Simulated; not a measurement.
# Is Pd-Au-Pd stack of (100) layers a stable metal?, part 2 of 3

The plan: relax Pd-Au-Pd stack of (100) layers, check its phonons, and, if the lattice is stable, compute its Eliashberg function and ρ(T).

DFT PBE, scalar-relativistic, plane waves, PAW.

So far: Starting point; Relaxing cell and atoms.

## (3) Relaxing tightly for phonons

Residual forces and stress shift phonon frequencies, so the cell is relaxed again, with tight thresholds and the mesh and smearing of this input.

input.yaml reads:

```yaml
crystal:
  lattice:
    - [2.7319826395, 0.0, 0.0]
    - [0.0, 2.7319826395, 0.0]
    - [0.0, 0.0, 31.9599997232]
  atoms:
    - { symbol: Pd, position: [0.0, 0.0, 0.1692426017] }
    - { symbol: Au, position: [0.5, 0.5, 0.2359199019] }
    - { symbol: Pd, position: [0.0, 0.0, 0.3025972022] }
  periodic: [true, true, false]
kpoints:
  mp_grid: { grid: [9, 9, 1] }
hamiltonian:
  xc: pbe
scf:
  occupations: { method: methfessel_paxton, width: 0.2 }
output:
  forces: true
  stress: true
  eigenvalues: true
  write_density: true
  write_potential: true
  elf: true
  volumetric_format: npy
relax:
  adjacent_minimum: "off"
  f_tol: 0.001
  max_steps: 60
  cell: { stress_2d_tol: 0.002 }
```

Launch:

```sh
dft run input.yaml --threads 4 --pin off --max-ram 16384MiB --backend cpu --events-out ev --progress --plain --runs-dir out
```

Numbers of over 12 decimals in the logs are rounded to 6 here.

The log of the run:

```text
[the first part of the log is left out]
  E_vxc        = -695.217098  (∫ρ·V_xc dr)
  E_paw        = -17209.146733  (= ΣΔE_a)
  E_vpaw       = -1023.361413  (= ΣTr[D̂ρ^β])
  E_aug_tail   = 0.001879  (compensation charges beyond the density's cutoff)
  E_ewald      = 101287.314461
  E_smearing   = -0.001168  (= −TS)
  E_closure    = 0.000000  (closes the sum)
  Σ components = -27093.663531   (vs F -27093.663531, Δ=0.00e0)
[...]
--- 2D stress c σ (N/m, compression-positive) ---
       -0.000136       0.000000       0.000000
        0.000000      -0.000136      -0.000000
        0.000000      -0.000000      -0.000000
  P = ½ c Tr σ = -0.0001 N/m
--- Band table (eV; the first three rows and the last of 15) ---
[...]
--- Relaxed structure (6 steps of the walk, 6 accepted, 2 SCFs on fresh bases) ---
[...]
cell:  # Å, volume = 239.9741 Å³
    - [2.740178, 0, 0]
    - [0, 2.740178, 0]
    - [0, 0, 31.9599997232]
  atoms:
    - { symbol: Pd, position: [0, 0, 0.169855] }
    - { symbol: Au, position: [0.5, 0.5, 0.235920] }
    - { symbol: Pd, position: [0, 0, 0.301985] }
```

Run time: 22 s. Hardware: 4 threads of Arm Neoverse V1, shared host; peak memory 0.62 GiB.

Step by step:

| step | energy less that of the first step (eV) | largest force component (eV/Å) | volume (Å³) |
| --- | --- | --- | --- |
| 1 | 0.0000 | 0.0500 | 238.54 |
| 2 | -0.0004 | 0.0527 | 239.30 |
| 3 | -0.0010 | 0.0049 | 240.32 |
| 4 | -0.0010 | 0.0002 | 239.99 |
| 5 | -0.0010 | 0.0000 | 239.98 |
| 6 | -0.0012 | 0.0000 | 239.98 |
| 7 | -0.0012 | 0.0000 | 239.97 |
| 8 | -0.0012 | 0.0000 | 239.97 |

The log counts 2 steps on a newly chosen plane-wave basis, not all of them marked here; energy and pressure can jump at such steps.

| cell as run | before | after | change |
| --- | --- | --- | --- |
| a (Å) | 2.732 | 2.740 | +0.3 % |
| b (Å) | 2.732 | 2.740 | +0.3 % |

The atoms that moved most (Å, along periodic axes as changes of fractional coordinates times the final cell, across vacuum about the mean position):

| atom | dx | dy | dz | length |
| --- | --- | --- | --- | --- |
| Pd1 | 0.000 | 0.000 | 0.020 | 0.020 |
| Pd3 | 0.000 | 0.000 | -0.020 | 0.020 |

Final coordinates:

```xyz
3
Lattice="2.7402 0.0000 0.0000 0.0000 2.7402 0.0000 0.0000 0.0000 31.9600" Properties=species:S:1:pos:R:3
Pd    0.0000    0.0000    5.4286
Au    1.3701    1.3701    7.5400
Pd    0.0000    0.0000    9.6514
```

ELF in the ca plane at fractional y = 0.000, with atoms of Pd within 0.2 Å of it. It is the smooth field of the valence electrons, not physical close to the nuclei.

Ten even steps from '0' (0.00) to '9' (0.53), each cell a mean:
```
00000000001259879732222379789521000000000000
00000000001247998533333358997421000000000000
00000000001234554333443334554321000000000000
00000000001223333334444333333321000000000000
00000000001233443334444333443321000000000000
00000000001236886433333346886321000000000000
00000000001259989633222369999521000000000000
00000000001269759732222379569621000000000000
```
Columns run along c (16.0 Å, from fractional 0.00 to 0.50 of the cell), rows up along a (2.7 Å). Atoms in or near the plane, at fractional coordinates: Pd at (0.17, 0.00), Pd at (0.30, 0.00).

Electrostatic potential energy in the ca plane at fractional y = 0.000, with atoms of Pd within 0.2 Å of it. With pseudopotentials it is smooth inside the atoms' cores, unlike the true potential.

Ten even steps from '0' (-60 eV) to '9' (0 eV), each cell a mean:
```
99999999999973001699999961003799999999999999
99999999999986324899999984236899999999999999
99999999999998778999999998778999999999999999
99999999999999999999989999999999999999999999
99999999999999888999999998889999999999999999
99999999999997546899999986447999999999999999
99999999999984102699999973004899999999999999
99999999999972000589999951002799999999999999
```
Columns run along c (16.0 Å, from fractional 0.00 to 0.50 of the cell; values clipped at the 3rd and 97th percentile), rows up along a (2.7 Å). Atoms in or near the plane, at fractional coordinates: Pd at (0.17, 0.00), Pd at (0.30, 0.00).

Valence density in the ca plane at fractional y = 0.000, with atoms of Pd within 0.2 Å of it. It is the smooth field of the valence electrons, not physical close to the nuclei.

Values in e/Å³, 5 rows by 16 columns, each cell a mean:
```
 0  0  0  0  1  8  1  0  0  7  3  0  0  0  0  0
 0  0  0  0  0  1  0  0  0  1  0  0  0  0  0  0
 0  0  0  0  0  0  0  0  0  0  0  0  0  0  0  0
 0  0  0  0  0  3  1  0  0  3  1  0  0  0  0  0
 0  0  0  0  1 11  2  0  0 10  4  0  0  0  0  0
```
Columns run along c (16.0 Å, from fractional 0.00 to 0.50 of the cell), rows up along a (2.7 Å). Atoms in or near the plane, at fractional coordinates: Pd at (0.17, 0.00), Pd at (0.30, 0.00).

## (4) Phonons: q 2×2×1, k 6×6×1

Couplings are defined for a stable lattice alone, so phonons come first.

input.yaml reads:

```yaml
crystal:
  lattice:
    - [2.7401781674, 0.0, 0.0]
    - [0.0, 2.7401781674, 0.0]
    - [0.0, 0.0, 31.9599997232]
  atoms:
    - { symbol: Pd, position: [0.0, 0.0, 0.1698549344] }
    - { symbol: Au, position: [0.5, 0.5, 0.2359199019] }
    - { symbol: Pd, position: [0.0, 0.0, 0.3019848694] }
  periodic: [true, true, false]
kpoints:
  mp_grid: { grid: [6, 6, 1] }
hamiltonian:
  xc: pbe
scf:
  occupations: { method: methfessel_paxton, width: 0.2 }
output:
  eigenvalues: true
phonons:
  method: dfpt
  qmesh: [2, 2, 1]
  temperatures: { t_max: 1000, t_step: 50 }
  qpath:
    path: [[0.0, 0.0, 0.0], [0.0, 0.5, 0.0], [0.5, 0.5, 0.0], [0.0, 0.0, 0.0]]
    npoints: 10
```

The log of the run:

```text
Warning: crystal.symmetry: narrowed to the stabiliser of the run's FFT grids — unitary ops 16 → 8. A phonons.method: dfpt run fills in the rows of the dynamical matrix that it does not solve by its symmetry operations, which is exact only for operations that map its FFT grids onto themselves: filled in by any other, the frequencies could depend on the order in which like atoms are typed, or, by more than the grids' own error, on where the crystal sits among the grids' points. Excluded: 8 operations. The run can therefore solve more perturbations, solve them on more k-points, or both, and cost more. [rest of the remark cut]
[...]
Crystal: 3 atoms, lattice volume = 239.974 Å³
Basis set: ecut = 420 eV, 4783 PW (Γ), exchange–correlation on 40×40×432 points (8 copies of the dense FFT grid, shifted against one another)
Bands: 33, of which v1, the nominal top of the filled ones, is band 28 counted from 1 (27 counted from 0)
Symmetry: 16 space group operations
k-points: 10 of 36 (irreducible under 8 space group operations)
[...]
SCF iter   1: F=—  HF=-27093.635670 eV  |F-HF|=—  |Δ(HF+E_count)|=         —  Δρ=3.27e-3  dr2=1.78e-2  ethr=1.77e-3  ⟨swp⟩=16.0  Hψ=2597  notcnv=0
[...]
SCF iter  12: F=-27093.637144 eV  HF=-27093.637144 eV  |F-HF|=3.35e-10  |Δ(HF+E_count)|=   1.23e-9  S|Δr|=    0.00e0  Δρ=4.41e-8  dr2=2.10e-12  ethr=1.00e-12  ⟨swp⟩=18.0  Hψ=2693  notcnv=0
SCF 1 converged in 12 iterations: F = -27093.637144 eV  dr2 = 2.10e-12
[...]
phonons: the bands overlap, so this run is a metal and interpolates without the dipole-dipole term. If the crystal is really an insulator or semiconductor, its LO-TO splitting is missing
NSCF: frozen V_eff on 10 k-points
WARN: eigensolver did not converge (k=2): 1 band(s) unlocked after 2 eigensolves, warm-restarted (20 sweeps on the last) at ethr=2.66e-12 eV (storage-precision floor; scheduled 1.00e-12 eV) (lowest unlocked band 32, counted from 0; max residual 4.37e-4 eV among the unlocked bands, 4.37e-4 eV over every band; other slots of this pass that fall short are told together in one closing line; warning suppressed until the next SCF loop or pass starts)
WARN: eigensolver did not converge in 4 slots of this pass, the one above among them; of largest residual over every band (k=9): 1 band(s) unlocked (lowest unlocked band 32, counted from 0; max residual 8.82e-4 eV among the unlocked bands, 8.82e-4 eV over every band); of lowest unlocked band (k=2): band 32
[...]
DFPT response loops at q = (0, 0, 0) (fractional): preconditioner auto → none (partly filled bands, converged f_vac=0.752); β = 0.50; Broyden in place of MSR1
[...]
SCF converged after 12 iterations
Stability not checked: this state was not tested for a lower state beside it, because cold or Methfessel-Paxton smearing, or corrected tetrahedra, fill the levels in a way that the test cannot read (fill_not_monotonic; see scf.lower_state_search)
Free energy (F): -27093.637144 eV
[...]
Internal energy: -27093.632587 eV  (E = F + TS)
E sigma→0 (E₀):  -27093.636005 eV
Entropy (-TS):   -0.004556 eV (-1.519 meV/atom)
Fermi energy:    -5.082504 eV
Step filling:    the computed levels leave a gap of 0.0176 eV = 0.1 smearing widths at the electron count; against every level under it full and every level over it empty, smearing changes F+E_penalty+E_count by -10.756 meV and its σ→0 estimate by -9.617 meV
[...]
--- Band table (eV; the first three rows and the last of 10) ---
  k-point 0: bands = [... 24 lower, -5.7079, -5.1898, -5.1898, -5.0472, -4.9927, -4.9486, -3.2128, -0.1102, ... 1 higher]
  k-point 1: bands = [... 24 lower, -5.8056, -5.5614, -5.4305, -5.3117, -5.1135, -3.9606, -1.7644, 0.4228, ... 1 higher]
  k-point 2: bands = [... 24 lower, -5.8232, -5.7643, -5.3144, -5.3074, -5.0535, -2.3125, 0.4733 (0.4733°), 1.0518, ... 1 higher]
  k-point 9: bands = [... 24 lower, -5.2923, -4.1104, -4.1100, -0.6011, -0.6011, 2.5008, 2.8428, 2.8428, ... 1 higher]
  ° read free of the cell's end (the report's vacuum.weakly_bound_levels)
--- Phonons (Γ-DFPT): 6 representative perturbations + reference (Σ response iterations 33) ---
  ASR residual: 3.105e-4 → 0.000e0 eV/Å²; symmetrization residual: 1.366e-4 eV/Å²
  The last average, over the group as it would stand without the narrowing to the FFT grids, took up to 1.363e-5 eV/Å² of the zone centre's force constants
  ASR residual per site (eV/Å²): 1.36e-4 3.11e-4 1.42e-4
  Γ frequencies (cm⁻¹): 0.00 0.00 0.00 52.64 52.64 85.11 85.11 109.36 158.27
--- Phonons (arbitrary-q DFPT): 3 irreducible q on the 2×2×1 mesh ---
  q = [0.0000, 0.0000, 0.0000] (star 1, of the zone-centre solve; hermiticity 2.90e-5, symmetrization 2.36e-12, taken by the last average 1.45e-6): -0.00 -0.00 0.00 52.64 52.64 85.11 85.11 109.36 158.27
  q = [0.0000, -0.5000, 0.0000] (star 2, 9 solved perturbations on 16 of 36 k-point pairs; hermiticity 6.36e-6, symmetrization 4.60e-9, taken by the last average 5.86e-7): 53.97 56.38 57.89 80.71 99.17 109.50 162.07 171.75 185.86
  q = [-0.5000, -0.5000, 0.0000] (star 1, 6 solved perturbations in 78 linear systems a pass and spin channel, the states on 16 of 36 k-point pairs; hermiticity 5.22e-6, symmetrization 1.58e-9, taken by the last average 1.58e-6): 97.12 129.23 130.18 143.01 143.01 152.22 152.22 177.42 177.42
  sum rule: each row above includes the acoustic sum rule's correction from the zone centre's row sums; it moved no ω² by more than (0.65 cm⁻¹)²
  mesh force constants: q→R imaginary residual 8.86e-18; ASR residual 3.105e-4 → 0.000e0 eV/Å²; symmetrization residual 7.105e-15 eV/Å²
  interpolated dispersion: 31 rows × 9 modes
  density of states and harmonic sums: on the 22×22×1 q-mesh, interpolated from the force constants of a 2×2×1 supercell (no non-analytic term)
  largest difference from the sums on the solved wave vectors: F 1.19e-1 eV, S 1.75e-4 and C_V 5.63e-5 eV/K
  zero-point energy: 0.062077 eV/cell   skipped modes (ω ≤ 0): 11, of them read as no rigid motion or as one in doubt: 8 (9.091e-2 modes/cell left out, lowest -17.89 cm⁻¹)   left out of the sums: 1.08e-2 of the cell's modes: C_V's classical limit lies that fraction below 3 k_B per atom; for a crystal, a wire or a layer, F and S can be off by more, and a phonons.interpolated_qmesh denser along its periods is the remedy for the sampling
```

It took 98 s on 4 threads; peak memory 0.97 GiB; 6.2 min of CPU time.

This step gave:

```
share of imaginary modes in the plain interpolation between solved wavevectors : 0.0111
highest frequency, solved or plainly interpolated                              : 185.9 cm⁻¹
```

Solved on the 2×2×1 mesh alone; all other wavevectors are interpolated. The phonon branches at the labelled points (cm⁻¹):

| point | branch 1 | branch 2 | branch 3 | branch 4 | branch 5 | branch 6 | branch 7 | branch 8 | branch 9 |
| --- | --- | --- | --- | --- | --- | --- | --- | --- | --- |
| Γ | 0 | 0 | 0 | 53 | 53 | 85 | 85 | 109 | 158 |
| halfway | 28 | 38 | 54 | 77 | 89 | 116 | 121 | 150 | 152 |
| X | 54 | 56 | 58 | 81 | 99 | 110 | 162 | 172 | 186 |
| halfway | 88 | 107 | 115 | 119 | 120 | 120 | 162 | 163 | 180 |
| M | 97 | 129 | 130 | 143 | 143 | 152 | 152 | 177 | 177 |
| halfway | 57 | 93 | 104 | 116 | 117 | 119 | 141 | 145 | 148 |
| Γ | 0 | 0 | 0 | 53 | 53 | 85 | 85 | 109 | 158 |

The phonon branches as a text plot (rows in cm⁻¹):

```
    182 |            ***************
    173 |           *  *******      ************
    165 |         ** **  *************          **
    156 |*******  *******         *********       **       ******
    148 |       **  *                 ***  ****************
    139 |      *                    **************  *****
    131 |         **              **  **************     **
    123 |    ** *****            ******      ************  ***
    114 | ***   **   **** **********            *******  **   **
    106 |*     *         *  ******                *******       *
     97 |    **   **********   **     *******       ***    ***
     89 |****** **            ********       ***       **********
     80 |  *******     ********                 **     **  ***
     72 |  **     *****     **                    **     *****
     63 | *  **     ***** **                                  **
     55 |*******************                        ***       ***
     46 |  **     ** ****                                  ***
     38 |       *****                                  **
     30 |       **
     21 | *  ***                                         **   **
     13 |  **
      4 | *  **
     -4 |*                                                      *
    -13 | ***                                              *****
         Γ               X               M                      Γ
```

The modes has structure finer than the step of the table below, so its rows give means over 10 cm⁻¹, whole bins alone (the curve runs from -27.5 to 201 cm⁻¹). Peaks (cm⁻¹: height): Au 45.8: 0.0143, 87.5: 0.0383, 123.4: 0.0147, 153.6: 0.0308, 176.6: 0.0366; Pd 58.8: 0.0423, 86.1: 0.0555, 100.4: 0.0659, 122.0: 0.0984, 152.2: 0.0700.

Phonopy on the run's constants, 21x21x1 mesh, Gaussian sigma 2.0 cm⁻¹. Modes against wavenumber; means over each step; values in 1/cm⁻¹/cell:

| wavenumber (cm⁻¹) | Au | Pd |
| --- | --- | --- |
| -20 | 0.00136 | 0.00174 |
| -10 | 0.00271 | 0.00333 |
| 0 | 8.9e-4 | 9.9e-4 |
| 10 | 0.00111 | 0.00124 |
| 20 | 0.00473 | 0.00527 |
| 30 | 0.00593 | 0.00653 |
| 40 | 0.00720 | 0.00797 |
| 50 | 0.0105 | 0.0186 |
| 60 | 0.0134 | 0.0344 |
| 70 | 0.0201 | 0.0308 |
| 80 | 0.0341 | 0.0335 |
| 90 | 0.0319 | 0.0418 |
| 100 | 0.0184 | 0.0532 |
| 110 | 0.0112 | 0.0556 |
| 120 | 0.0135 | 0.0828 |
| 130 | 0.0107 | 0.0487 |
| 140 | 0.0124 | 0.0367 |
| 150 | 0.0247 | 0.0533 |
| 160 | 0.0217 | 0.0546 |
| 170 | 0.0246 | 0.0217 |
| 180 | 0.0262 | 0.00641 |
| 190 | 0.00269 | 5.3e-4 |

No LO-TO term; unit eigenvectors of the mass-weighted matrix. Modes at Γ, with each element's share of the kinetic energy:

| mode | frequency (cm⁻¹) | symmetry | Pd % | Au % |
| --- | --- | --- | --- | --- |
| 1 | 0.0 | unnamed | 52 | 48 |
| 2 | 0.0 | unnamed | 52 | 48 |
| 3 | 0.0 | unnamed | 52 | 48 |
| 4 | 52.6 | Eg | 100 | 0 |
| 5 | 52.6 | Eg | 100 | 0 |
| 6 | 85.1 | Eu | 48 | 52 |
| 7 | 85.1 | Eu | 48 | 52 |
| 8 | 109.4 | A1g | 100 | 0 |
| 9 | 158.3 | A2u | 48 | 52 |

Displacements in mode 5 (52.6 cm⁻¹), the largest set to 1:
```
Pd1 -1.00  0.15  0.00
Au2  0.00  0.00  0.00
Pd3  1.00 -0.15  0.00
```

Displacements in mode 9 (158.3 cm⁻¹), the largest set to 1:
```
Pd1  0.00  0.00 -0.93
Au2  0.00  0.00  1.00
Pd3  0.00  0.00 -0.93
```

Among the solved wavevectors the lowest mode, translations apart, is 52.6 cm⁻¹, so these are real on this k mesh.

(Continued in part 3 of 3.)

[Logs are printed without paths, hosts, clocks, repeated set-up lines and the standing remarks that a program may print on its own settings, such as how far it seeks lower states.]

[Hosts, paths, dates, database ids (printed as entryN), source tags and the programs' standing remarks are cut or masked in the printed files.]
